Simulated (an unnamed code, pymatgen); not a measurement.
# What cell gives these lines?

The list is the powder pattern of one crystalline phase, taken with neutrons of λ = 1.622 Å. It contains Sr, Br, Cu and S. Its calculated density is 4.54 g/cm³.

Calculated pattern (pymatgen): kinematic powder neutron diffraction, constant wavelength, bound coherent scattering lengths of natural elements, Lorentz factor 1/(sin² θ cos θ), nuclear scattering alone, isotropic B of 1.51 Å² (Sr), 1.42 Å² (Br), 1.46 Å² (Cu) and 1.49 Å² (S). Listed are lines of intensity 0.1 or more between 5° and 70°, the first 20.

```tsv
2θ (°)	I
11.317	5.2
21.372	2.1
26.830	3.2
29.287	65.3
31.489	6.0
34.409	11.4
35.454	100.0
37.400	12.6
41.895	60.3
43.538	1.4
45.739	1.7
45.797	5.1
46.455	2.6
47.499	0.8
50.453	1.7
55.293	17.3
55.867	0.2
56.017	78.7
57.154	3.4
59.073	6.5
```

Q: What are the crystal system, the lattice parameters and the possible space groups?

The lines index on tetragonal axes, where 1/d² = (h² + k²)/a² + l²/c². Least squares over the listed lines gives 1/a² = 0.048583 and 1/c² = 0.003695 Å⁻².

| 2θ (°) | 1/d² obs | hkl | 1/d² calc |
| --- | --- | --- | --- |
| 11.317 | 0.01478 | 002 | 0.01478 |
| 21.372 | 0.05228 | 101 | 0.05228 |
| 26.830 | 0.08184 | 103 | 0.08184 |
| 29.287 | 0.09717 | 110 | 0.09717 |
| 31.489 | 0.11195 | 112 | 0.11195 |
| 34.409 | 0.13302 | 006 | 0.13302 |
| 35.454 | 0.14096 | 105 | 0.14096 |
| 37.400 | 0.15629 | 114 | 0.15629 |
| 41.895 | 0.19433 | 200 | 0.19433 |
| 43.538 | 0.20912 | 202 | 0.20911 |
| 45.739 | 0.22964 | 107 | 0.22964 |
| 45.797 | 0.23019 | 116 | 0.23019 |
| 46.455 | 0.23648 | 008 | 0.23648 |
| 47.499 | 0.24661 | 211 | 0.24661 |
| 50.453 | 0.27617 | 213 | 0.27617 |
| 55.293 | 0.32736 | 206 | 0.32735 |
| 55.867 | 0.33364 | 118 | 0.33365 |
| 56.017 | 0.33529 | 215 | 0.33529 |
| 57.154 | 0.34788 | 109 | 0.34788 |
| 59.073 | 0.36950 | 0 0 10 | 0.36950 |

Cell: a = 4.5369 Å, c = 16.4511 Å; volume 338.6 Å³.

All indices obey h+k+l=2n, so the lattice is body-centred (I). The space group sets no further condition on zones or rows. Absences alone leave I4, I-4, I4/m, I422, I4mm, I-4m2, I-42m and I4/mmm; intensities must choose among them.

The cell's mass is ρV/1.6605 = 925 u, which 2 × Sr2CuS2Br2 (462.72 u each) matches.

The structure behind the pattern is Sr₂CuS₂Br₂ in I4/mmm (no. 139):

| site | atom | x | y | z |
| --- | --- | --- | --- | --- |
| 4e | Sr | 1/2 | 1/2 | 0.1205 |
| 4e | Br | 1/2 | 1/2 | 0.3123 |
| 2a | Cu | 0 | 0 | 0 |
| 4c | S | 1/2 | 0 | 0 |

The structure is made up (other elements in a known structure type) and was relaxed with DFT (PBEsol) in that symmetry; it need not be stable.

What the underlying runs cost (Sr2CuS2Br2), all on 4 threads of Arm Neoverse V1, shared host:

| program | run | level | atoms | k-mesh | cutoff | wall time |
| --- | --- | --- | --- | --- | --- | --- |
| pymatgen | neutron powder pattern | – | – | – | – | 1.6 s |
| unnamed code | cell relaxation | PBEsol, spin-polarised | 7 | 9×9×9 | 420 eV | 2.9 min |

[Logs are printed without paths, hosts, clocks, repeated set-up lines and the standing remarks that a program may print on its own settings, such as how far it seeks lower states.]

[A formula made up here can match a known compound.]
